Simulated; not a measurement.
# linear Ir chain: period, moment and channels by functional, part 2 of 4

Wanted: the relaxed geometry and the open channels of the linear Ir chain, by several methods.

DFT PBE, plane waves, PAW; relaxation of a chain's period (the session's first sound run).

So far, absolute moment (μB): step 2 (relaxation of atoms and period, level PBE, cutoff 420 eV) 0.645.

### 3. Bands of the perfect wire, level PBE, k-mesh 1×1×36

This step: DFT PBE, plane waves, PAW; channels and complex bands of a perfect chain.

At the relaxed period the Bloch states of the perfect chain are found at each energy: those that move forward count the open channels, and those that decay describe how a disturbance dies away inside the wire itself. An energy step of 0.035 eV is under the 0.039 eV that the program asks for its thermal average at 300 K.

File input.yaml:

```yaml
crystal:
  lattice:
    - [7.5, 0.0, 0.0]
    - [0.0, 7.5, 0.0]
    - [0.0, 0.0, 2.2830004029]
  atoms:
    - { symbol: Ir, position: [0.5, 0.5, 0.0], spin: 0.46 }
magnetization:
  spin_polarized: true
kpoints:
  mp_grid: { grid: [1, 1, 36] }
  band_path: { path: ["Γ", Z], npoints: 60 }
scf:
  occupations: { method: fermi_dirac, width: 0.05 }
hamiltonian:
  xc: pbe
output:
  transmission:
    e_range: [-2, 2]
    de: 0.035
    kmesh: [1, 1]
    reduced_basis: true
    leads: [[0, 0]]
  dos: { projected: true, e_range: [-6, 4] }
  write_potential: true
  write_density: true
  volumetric_format: npy
  elf: true
```

Started as:

```sh
> dft run input.yaml --threads 4 --pin off --max-ram 8192MiB --backend cpu --events-out ev --progress --plain --runs-dir out
```

Numbers of over 12 decimals in the logs are rounded to 6 here.

The log of the run:

```text
[...]
Crystal: 1 atoms, lattice volume = 128.419 Å³
Basis set: ecut = 420 eV, 2511 PW (Γ)
Bands: 13, of which v1, the nominal top of the filled ones, is band 9 counted from 1 (8 counted from 0)
Symmetry: 16 space group operations
[...]
k-points: 19 of 36
[...]
Starting moments: Σ|m| = 0.46 μB on 1 of 1 site
[...]
SCF iter  10: F=-11931.508700 eV  HF=-11931.508700 eV  |F-HF|=1.82e-12  |Δ(HF+E_count)|=  3.67e-10  Δρ=1.09e-7 (↑3.56e-8 ↓1.09e-7)  dr2=6.98e-12  dr2_m=4.38e-12  M=0.663 μB ∫|m|=0.666 μB  ethr=3.97e-12  ⟨swp⟩=1.6  Hψ=1423  notcnv=0
SCF 1 converged in 10 iterations: F = -11931.508700 eV  dr2 = 6.98e-12
[...]
transmission: 6 of 36 steps passed
transmission: 9 of 36 steps passed
[...]
transmission: 36 of 36 steps passed
WARN: The output density's exchange-correlation potential varies sharply where the density is thin. Do not read a vacuum level from v_tot or v_xc, or from such a field of the output density. On a cell that repeats whose density bears no net charge and no dipole along the vacuum's axis use v_es (v_loc + v_h of the components); under efield.dipole_correction with no amplitude use v_es + v_field, which holds any externa [...]
NSCF: frozen V_eff on 61 k-points
SCF converged after 10 iterations
Magnetization: 0.6633 μB (8.8316 up, 8.1684 down)
Absolute magnetization: 0.6662 μB (∫|ρ↑−ρ↓|, with the PAW one-centre terms)
[...]
Per-site moments (μB) at R_I (Å): [(0.483457, 0.941738)]
Free energy (F): -11931.508700 eV
[...]
Internal energy: -11931.492685 eV  (E = F + TS)
E sigma→0 (E₀):  -11931.500693 eV
Entropy (-TS):   -0.016015 eV (-16.015 meV/atom)
Fermi energy:    -2.308318 eV
[...]
--- Band table (eV; the first three rows and the last of 38) ---
  k-point 0 ↑: bands = [... 5 lower, -4.5959, -4.1387, -4.1336, -0.3685, -0.3685, 0.6953, 0.6953, 2.8597]
  k-point 1 ↑: bands = [... 5 lower, -4.5786, -4.1287, -4.1237, -0.5526, -0.5526, 0.8458, 0.8458, 2.8812]
  k-point 2 ↑: bands = [... 5 lower, -4.5270, -4.0989, -4.0939, -0.9542, -0.9542, 1.1509, 1.1509, 2.9459]
  k-point 18 ↓: bands = [... 5 lower, -6.6007, -2.0408, -2.0391, -1.1515, 3.1994, 8.1830, 8.1830, 8.3230]
--- Transmission ---
  basis      : 497 plane waves across, 3 finite elements along
  points     : 1, standing for a mesh of 1 x 1
  filling    : by the input's occupations and mesh, since the crystals that have channels conduct as metals do. If one of these is a semiconductor, that mesh has misplaced its level
  energies   : 115 from -2.000000 to 1.990000 eV about the Fermi level, 0.035000 eV apart; the leads are filled to 0.000000 eV, and channels, transmission and decay are at -0.005000 eV
  crystal 0  : Ir1, at the sites [0, 0], period 2.2830 Å: whole cells are its period
    offset         : up to 0.0000 Å between an atom of the period and one for which it stands
    filled         : 5.9 meV over the level at which it is neutral
    channels       : 4.000000e0 up, 6.000000e0 down
    conductance    : 6.8872e14 S/m² at 300 K; may be off by some 0.0 % by where its bands' edges are placed, 0.0 % from the distance to neutral
```

Wall time 19 s (4 threads of Intel Xeon 6975P-C (Granite Rapids), shared host); peak memory 0.5 GiB.

Numbers from this step:

```
energy at zero smearing                                   : -11931.5007 eV
total moment                                              : 0.6633 μB
absolute moment                                           : 0.6662 μB
channels at the energy nearest the Fermi level, spin up   : 4
channels at the energy nearest the Fermi level, spin down : 6
conductance of the lead as this run defines it            : 5.000 G₀
band gap                                                  : 0 eV
```

Open channels of the lead against energy, zero at the Fermi level:

```
energy (eV)  spin up  spin down
     -2.000        4          3
     -1.895        4          4
     -1.790        6          4
     -1.685        6          4
     -1.615        6          4
     -1.510        6          4
     -1.405        6          4
     -1.300        6          6
     -1.195        6          6
     -1.090        6          6
     -0.985        6          6
     -0.915        6          6
     -0.810        6          6
     -0.705        6          6
     -0.600        6          6
     -0.495        6          6
     -0.390        6          6
     -0.285        4          6
     -0.215        4          6
     -0.110        4          6
     -0.005        4          6
      0.100        4          6
      0.205        4          6
      0.310        4          4
      0.415        4          4
      0.485        4          4
      0.590        4          4
      0.695        3          4
      0.800        3          4
      0.905        3          4
      1.010        3          4
      1.115        3          4
      1.185        3          3
      1.290        3          3
      1.395        3          3
      1.500        3          3
      1.605        3          3
      1.710        3          3
      1.815        3          3
      1.885        3          3
```

Spin up; the slowest values at each energy, most degenerate partners merged, listed up to 1.5 1/Å. Table of Im kz of the slowest decaying states by energy, zero at the Fermi level:

```
energy (eV)  decay 1 (Å⁻¹)  decay 2 (Å⁻¹)  decay 3 (Å⁻¹)  decay 4 (Å⁻¹)
     -2.000          0.310          0.315           1.35           1.39
     -1.790           1.33           1.37              -              -
     -1.615           1.31           1.35           1.50              -
     -1.405           1.29           1.33           1.48              -
     -1.195           1.27           1.31           1.46              -
     -0.985           1.25           1.29           1.44              -
     -0.810           1.23           1.27           1.42              -
     -0.600           1.21           1.25           1.40              -
     -0.390           1.19           1.22           1.38              -
     -0.215          0.202          0.202           1.17           1.20
     -0.005          0.349          0.349           1.14           1.18
      0.205          0.441          0.441           1.12           1.16
      0.415          0.510          0.511           1.10           1.13
      0.590          0.557          0.557           1.08           1.11
      0.800          0.130          0.605          0.605           1.05
      1.010          0.218          0.645          0.645           1.03
      1.185          0.267          0.674          0.675           1.01
      1.395          0.312          0.706          0.706          0.979
      1.605          0.348          0.733          0.733          0.953
      1.815          0.379          0.758          0.758          0.926
```

Spin down; the slowest values at each energy, most degenerate partners merged, listed up to 1.5 1/Å. Table of Im kz of the slowest decaying states by energy, zero at the Fermi level:

| energy (eV) | decay 1 (Å⁻¹) | decay 2 (Å⁻¹) | decay 3 (Å⁻¹) | decay 4 (Å⁻¹) |
| --- | --- | --- | --- | --- |
| -2.0000 | 0.120 | 0.593 | 0.597 | 1.36 |
| -1.7550 | 0.481 | 0.487 | 1.34 | 1.37 |
| -1.5100 | 0.324 | 0.331 | 1.31 | 1.34 |
| -1.2650 | 1.29 | 1.32 | 1.47 | - |
| -0.9850 | 1.26 | 1.29 | 1.44 | - |
| -0.7400 | 1.23 | 1.26 | 1.42 | - |
| -0.4950 | 1.21 | 1.24 | 1.40 | - |
| -0.2500 | 1.18 | 1.21 | 1.37 | - |
| -0.0050 | 1.15 | 1.18 | 1.35 | - |
| 0.2400 | 1.13 | 1.16 | 1.32 | 1.50 |
| 0.4850 | 0.289 | 0.290 | 1.10 | 1.13 |
| 0.7650 | 0.423 | 0.423 | 1.07 | 1.09 |
| 1.0100 | 0.503 | 0.503 | 1.04 | 1.06 |
| 1.2550 | 0.120 | 0.564 | 0.564 | 1.01 |
| 1.5000 | 0.219 | 0.614 | 0.614 | 0.976 |
| 1.7450 | 0.280 | 0.656 | 0.656 | 0.944 |

The electronic bands at the labelled points (eV, zero at the Fermi level):

```csv
point,up 7,up 8,up 9,up 10,down 7,down 8,down 9,down 10
Γ,-1.83,-1.83,1.94,1.94,-1.32,-1.31,2.28,2.28
halfway,-2.26,-1.13,-1.12,-0.90,-2.00,-0.59,-0.59,-0.58
Z,-0.31,-0.31,0.69,5.45,0.27,0.27,1.16,5.51
```

Spin density in the ca plane at fractional y = 0.500, with atoms of Ir within 0.2 Å of it.

Ten even steps from '_' (0.00 e/Å³) to '@' (0.26 e/Å³), each cell a mean:
```
________________________
________________________
________________________
________________________
________________________
________________________
________________________
..______________________
----::..__________..::--
%%##==::__________::==##
@@##--::__________::--##
##==::::..______..::::==
%%**--::..______..::--**
@@%%==::__________::==%%
++==::..__________..::==
......______________....
________________________
________________________
________________________
________________________
________________________
________________________
________________________
________________________
```
Columns run along c (2.3 Å), rows up along a (7.5 Å). Atoms in or near the plane, at fractional coordinates: Ir at (0.00, 0.50).

Valence density in the ca plane at fractional y = 0.500, with atoms of Ir within 0.2 Å of it. It is the smooth field of the valence electrons, not physical close to the nuclei.

Values in e/Å³, 24 rows by 12 columns, each cell a mean:
```
0.0 0.0 0.0 0.0 0.0 0.0 0.0 0.0 0.0 0.0 0.0 0.0
0.0 0.0 0.0 0.0 0.0 0.0 0.0 0.0 0.0 0.0 0.0 0.0
0.0 0.0 0.0 0.0 0.0 0.0 0.0 0.0 0.0 0.0 0.0 0.0
0.0 0.0 0.0 0.0 0.0 0.0 0.0 0.0 0.0 0.0 0.0 0.0
0.0 0.0 0.0 0.0 0.0 0.0 0.0 0.0 0.0 0.0 0.0 0.0
0.0 0.0 0.0 0.0 0.0 0.0 0.0 0.0 0.0 0.0 0.0 0.0
0.1 0.1 0.1 0.1 0.1 0.0 0.0 0.0 0.1 0.1 0.1 0.1
0.2 0.2 0.2 0.2 0.1 0.1 0.1 0.1 0.1 0.2 0.2 0.2
0.9 0.9 0.7 0.5 0.3 0.3 0.2 0.3 0.3 0.5 0.7 0.9
3.8 3.4 2.4 1.4 0.8 0.5 0.5 0.5 0.8 1.4 2.4 3.4
8.0 7.5 5.8 3.5 1.7 0.9 0.7 0.9 1.7 3.5 5.8 7.5
9.0 8.9 7.7 5.0 2.5 1.2 0.9 1.2 2.5 5.0 7.7 8.9
8.7 8.3 6.7 4.2 2.0 1.0 0.8 1.0 2.0 4.2 6.7 8.3
5.6 5.1 3.7 2.1 1.1 0.7 0.6 0.7 1.1 2.1 3.7 5.1
1.6 1.4 1.0 0.7 0.4 0.3 0.3 0.3 0.4 0.7 1.0 1.4
0.4 0.4 0.3 0.2 0.2 0.2 0.2 0.2 0.2 0.2 0.3 0.4
0.1 0.1 0.1 0.1 0.1 0.1 0.1 0.1 0.1 0.1 0.1 0.1
0.0 0.0 0.0 0.0 0.0 0.0 0.0 0.0 0.0 0.0 0.0 0.0
0.0 0.0 0.0 0.0 0.0 0.0 0.0 0.0 0.0 0.0 0.0 0.0
0.0 0.0 0.0 0.0 0.0 0.0 0.0 0.0 0.0 0.0 0.0 0.0
0.0 0.0 0.0 0.0 0.0 0.0 0.0 0.0 0.0 0.0 0.0 0.0
0.0 0.0 0.0 0.0 0.0 0.0 0.0 0.0 0.0 0.0 0.0 0.0
0.0 0.0 0.0 0.0 0.0 0.0 0.0 0.0 0.0 0.0 0.0 0.0
0.0 0.0 0.0 0.0 0.0 0.0 0.0 0.0 0.0 0.0 0.0 0.0
```
Columns run along c (2.3 Å), rows up along a (7.5 Å). Atoms in or near the plane, at fractional coordinates: Ir at (0.00, 0.50).

Electrostatic potential energy in the ca plane at fractional y = 0.500, with atoms of Ir within 0.2 Å of it. With pseudopotentials it is smooth inside the atoms' cores, unlike the true potential.

Ten even steps from '0' (-70 eV) to '9' (3 eV), each cell a mean:
```
999999999999
999999999999
999999999999
999999999999
999999999999
999999999999
999999999999
999999999999
778899999887
334678887643
001257875210
000146764100
000247774200
123468886432
667789998776
889999999998
999999999999
999999999999
999999999999
999999999999
999999999999
999999999999
999999999999
999999999999
```
Columns run along c (2.3 Å; values clipped at the 3rd and 97th percentile), rows up along a (7.5 Å). Atoms in or near the plane, at fractional coordinates: Ir at (0.00, 0.50).

By hand: the program gives 6.8872 × 10^14 S/m² over the cell's cross-section of 56.25 Å² = 5.625 × 10^-19 m², so one cell conducts 3.874 × 10^-4 S. Divided by G0 = 2e²/h = 7.748 × 10^-5 S this is 5.00 G0, a resistance of 2.58 kΩ.

At the computed energy nearest the Fermi level there are 4 spin-up and 6 spin-down channels, and the thermal average gives 5.00 G₀.

### 4. Relaxation of atoms and period

This step: DFT PBEsol, plane waves, PAW; relaxation of a chain's period.

The relaxation is repeated under another functional. PBEsol weakens PBE's gradient terms and usually lands between LDA and PBE.

input.yaml, the sections that differ from step 3:

```yaml
crystal:
  lattice:
    - [7.5, 0.0, 0.0]
    - [0.0, 7.5, 0.0]
    - [0.0, 0.0, 2.6226]
  atoms:
    - { symbol: Ir, position: [0.5, 0.5, 0.0], spin: 1.0 }
kpoints:
  mp_grid: { grid: [1, 1, 31] }
hamiltonian:
  xc: pbesol
relax:
  cell: { fix: [a, b, alpha, beta, gamma] }
  max_steps: 60
# magnetization, scf: as in step 3
# output: removed
```

The log of the run:

```text
[...]
Crystal: 1 atoms, lattice volume = 147.521 Å³
Basis set: ecut = 420 eV, 2913 PW (Γ), exchange–correlation on 108×108×36 points (8 copies of the dense FFT grid, shifted against one another)
Bands: 13, of which v1, the nominal top of the filled ones, is band 9 counted from 1 (8 counted from 0)
Symmetry: 16 space group operations
[...]
-0.112671       0.000000       0.000000
        0.000000      -0.112671       0.000000
        0.000000       0.000000      -0.029881
  P = ⅓ Tr σ = -0.0851 GPa (-0.851 kbar)
--- Relaxed structure (5 steps of the walk, 5 accepted, 1 SCFs on fresh bases) ---
[...]
cell:  # Å, volume = 127.0804 Å³
    - [7.5, 0.0, 0.0]
    - [0.0, 7.5, 0.0]
    - [0.0, 0.0, 2.259208]
  atoms:
    - { symbol: Ir, position: [0.5, 0.5, 0.0] }
[key lines of the parts left out:]
SCF converged after 7 iterations
Magnetization: 0.6306 μB (8.8153 up, 8.1847 down)
Free energy (F): -11794.679559 eV
Fermi energy:    -2.385532 eV
```

Run time: 9.6 s. Hardware: 4 threads; peak memory 0.46 GiB; 17 s of CPU time.

Step by step:

| step | energy less that of the first step (eV) | largest force component (eV/Å) | pressure (GPa) | volume (Å³) |
| --- | --- | --- | --- | --- |
| 1 | 0.0000 | 0.0000 | -3.22 | 147.52 |
| 2 | -0.4199 | 0.0000 | -3.10 | 140.33 |
| 3 | -0.7637 | 0.0000 | -2.06 | 133.25 |
| 4 | -0.8863 | 0.0000 | 0.36 | 126.06 |
| 5 | -0.8903 | 0.0000 | -0.09 | 127.08 |
| 6* | -0.8889 | 0.0000 | -0.09 | 127.08 |

Relaxation steps marked * repeat the geometry before them on a plane-wave basis chosen anew for their cell, so energy and pressure can jump there.

| cell as run | before | after | change |
| --- | --- | --- | --- |
| c (Å) | 2.623 | 2.259 | -13.9 % |

The relaxed structure:

```xyz
1
Lattice="7.5000 0.0000 0.0000 0.0000 7.5000 0.0000 0.0000 0.0000 2.2592" Properties=species:S:1:pos:R:3
Ir    3.7500    3.7500    0.0000
```

The cell's length comes to 2.259 Å, -1.0 % against the first run, with an absolute moment of 0.63 μB a cell. That is -14 % against the start, more than a small adjustment.

The cell shrank by 13.9 % in its periodic edges.

### 5. The perfect wire, level PBEsol, k-mesh 1×1×36

This step: DFT PBEsol, plane waves, PAW; channels and complex bands of a perfect chain.

The channels are counted again under PBEsol, at the period that it gave.

input.yaml, the sections that differ from step 4:

```yaml
crystal:
  lattice:
    - [7.5, 0.0, 0.0]
    - [0.0, 7.5, 0.0]
    - [0.0, 0.0, 2.2592078931]
  atoms:
    - { symbol: Ir, position: [0.5, 0.5, 0.0], spin: 0.44 }
kpoints:
  mp_grid: { grid: [1, 1, 36] }
  band_path: { path: ["Γ", Z], npoints: 60 }
output:
  transmission:
    e_range: [-2, 2]
    de: 0.035
    kmesh: [1, 1]
    reduced_basis: true
    leads: [[0, 0]]
  dos: { projected: true, e_range: [-6, 4] }
# magnetization, scf, hamiltonian: as in step 4
# relax: removed
```

The log of the run:

```text
[...]
Crystal: 1 atoms, lattice volume = 127.080 Å³
Basis set: ecut = 420 eV, 2479 PW (Γ)
Bands: 13, of which v1, the nominal top of the filled ones, is band 9 counted from 1 (8 counted from 0)
Symmetry: 16 space group operations
[...]
k-points: 19 of 36
[...]
Starting moments: Σ|m| = 0.44 μB on 1 of 1 site
[...]
--- Transmission ---
  basis      : 497 plane waves across, 3 finite elements along
  points     : 1, standing for a mesh of 1 x 1
[...]
crystal 0  : Ir1, at the sites [0, 0], period 2.2592 Å: whole cells are its period
[...]
filled         : 4.1 meV over the level at which it is neutral
    channels       : 4.000000e0 up, 6.000000e0 down
[...]
[key lines of the parts left out:]
SCF converged after 10 iterations
Magnetization: 0.6490 μB (8.8245 up, 8.1755 down)
Free energy (F): -11794.680451 eV
Fermi energy:    -2.351077 eV
```

The job ended after 18 s (4 threads; peak memory 0.49 GiB).

At the computed energy nearest the Fermi level there are 4 spin-up and 6 spin-down channels, and the thermal average gives 5.00 G₀.

### 6. Relaxing the period

This step: DFT RPBE, plane waves, PAW; relaxation of a chain's period.

The relaxation is repeated under another functional. RPBE strengthens the exchange enhancement and tends to longer, weaker bonds than PBE.

input.yaml, the sections that differ from step 5:

```yaml
crystal:
  lattice:
    - [7.5, 0.0, 0.0]
    - [0.0, 7.5, 0.0]
    - [0.0, 0.0, 2.6226]
  atoms:
    - { symbol: Ir, position: [0.5, 0.5, 0.0], spin: 1.0 }
kpoints:
  mp_grid: { grid: [1, 1, 31] }
hamiltonian:
  xc: rpbe
relax:
  cell: { fix: [a, b, alpha, beta, gamma] }
  max_steps: 60
# magnetization, scf: as in step 5
# output: removed
```

The log of the run:

```text
[...]
Crystal: 1 atoms, lattice volume = 147.521 Å³
Basis set: ecut = 420 eV, 2913 PW (Γ), exchange–correlation on 108×108×36 points (8 copies of the dense FFT grid, shifted against one another)
Bands: 13, of which v1, the nominal top of the filled ones, is band 9 counted from 1 (8 counted from 0)
Symmetry: 16 space group operations
[...]
-0.133012       0.000000       0.000000
        0.000000      -0.133012       0.000000
        0.000000       0.000000      -0.001164
  P = ⅓ Tr σ = -0.0891 GPa (-0.891 kbar)
--- Relaxed structure (6 steps of the walk, 6 accepted, 1 SCFs on fresh bases) ---
[...]
cell:  # Å, volume = 129.1395 Å³
    - [7.5, 0.0, 0.0]
    - [0.0, 7.5, 0.0]
    - [0.0, 0.0, 2.295813]
  atoms:
    - { symbol: Ir, position: [0.5, 0.5, 0.0] }
[key lines of the parts left out:]
SCF converged after 9 iterations
Magnetization: 0.6620 μB (8.8310 up, 8.1690 down)
Free energy (F): -11945.300179 eV
Fermi energy:    -2.256899 eV
```

Run time: 9.8 s. Hardware: 4 threads; peak memory 0.48 GiB.

Relaxation path:

```
step  energy less that of the first step (eV)  largest force component (eV/Å)  pressure (GPa)  volume (Å³)
   1                                   0.0000                          0.0000           -2.64       147.52
   2                                  -0.3302                          0.0000           -2.35       140.33
   3                                  -0.5802                          0.0000           -1.29       133.14
   4                                  -0.5904                          0.0000            1.25       125.95
   5                                  -0.6284                          0.0000           -0.05       129.02
   6                                  -0.6284                          0.0000           -0.09       129.14
  7*                                  -0.6266                          0.0000           -0.09       129.14
```

Relaxation steps marked * repeat the geometry before them on a plane-wave basis chosen anew for their cell, so energy and pressure can jump there.

```csv
cell as run,before,after,change
c (Å),2.623,2.296,-12.5 %
```

The relaxed structure:

```cif
data_structure
_symmetry_space_group_name_H-M 'P 1'
_symmetry_Int_Tables_number 1
_cell_length_a 7.5000
_cell_length_b 7.5000
_cell_length_c 2.2958
_cell_angle_alpha 90.000
_cell_angle_beta 90.000
_cell_angle_gamma 90.000
_cell_volume 129.14
loop_
_atom_site_label
_atom_site_type_symbol
_atom_site_fract_x
_atom_site_fract_y
_atom_site_fract_z
_atom_site_occupancy
Ir1 Ir 0.50000 0.50000 0.00000 1
```

The cell's length comes to 2.296 Å, +0.6 % against the first run, with an absolute moment of 0.66 μB a cell. That is -12 % against the start, more than a small adjustment.

The cell shrank by 12.5 % in its periodic edges.

(Continued in part 3 of 4.)

[Logs are printed without paths, hosts, clocks, repeated set-up lines and the standing remarks that a program may print on its own settings, such as how far it seeks lower states.]

[Hosts, paths, dates, database ids (printed as entryN), source tags and the programs' standing remarks are cut or masked in the printed files.]
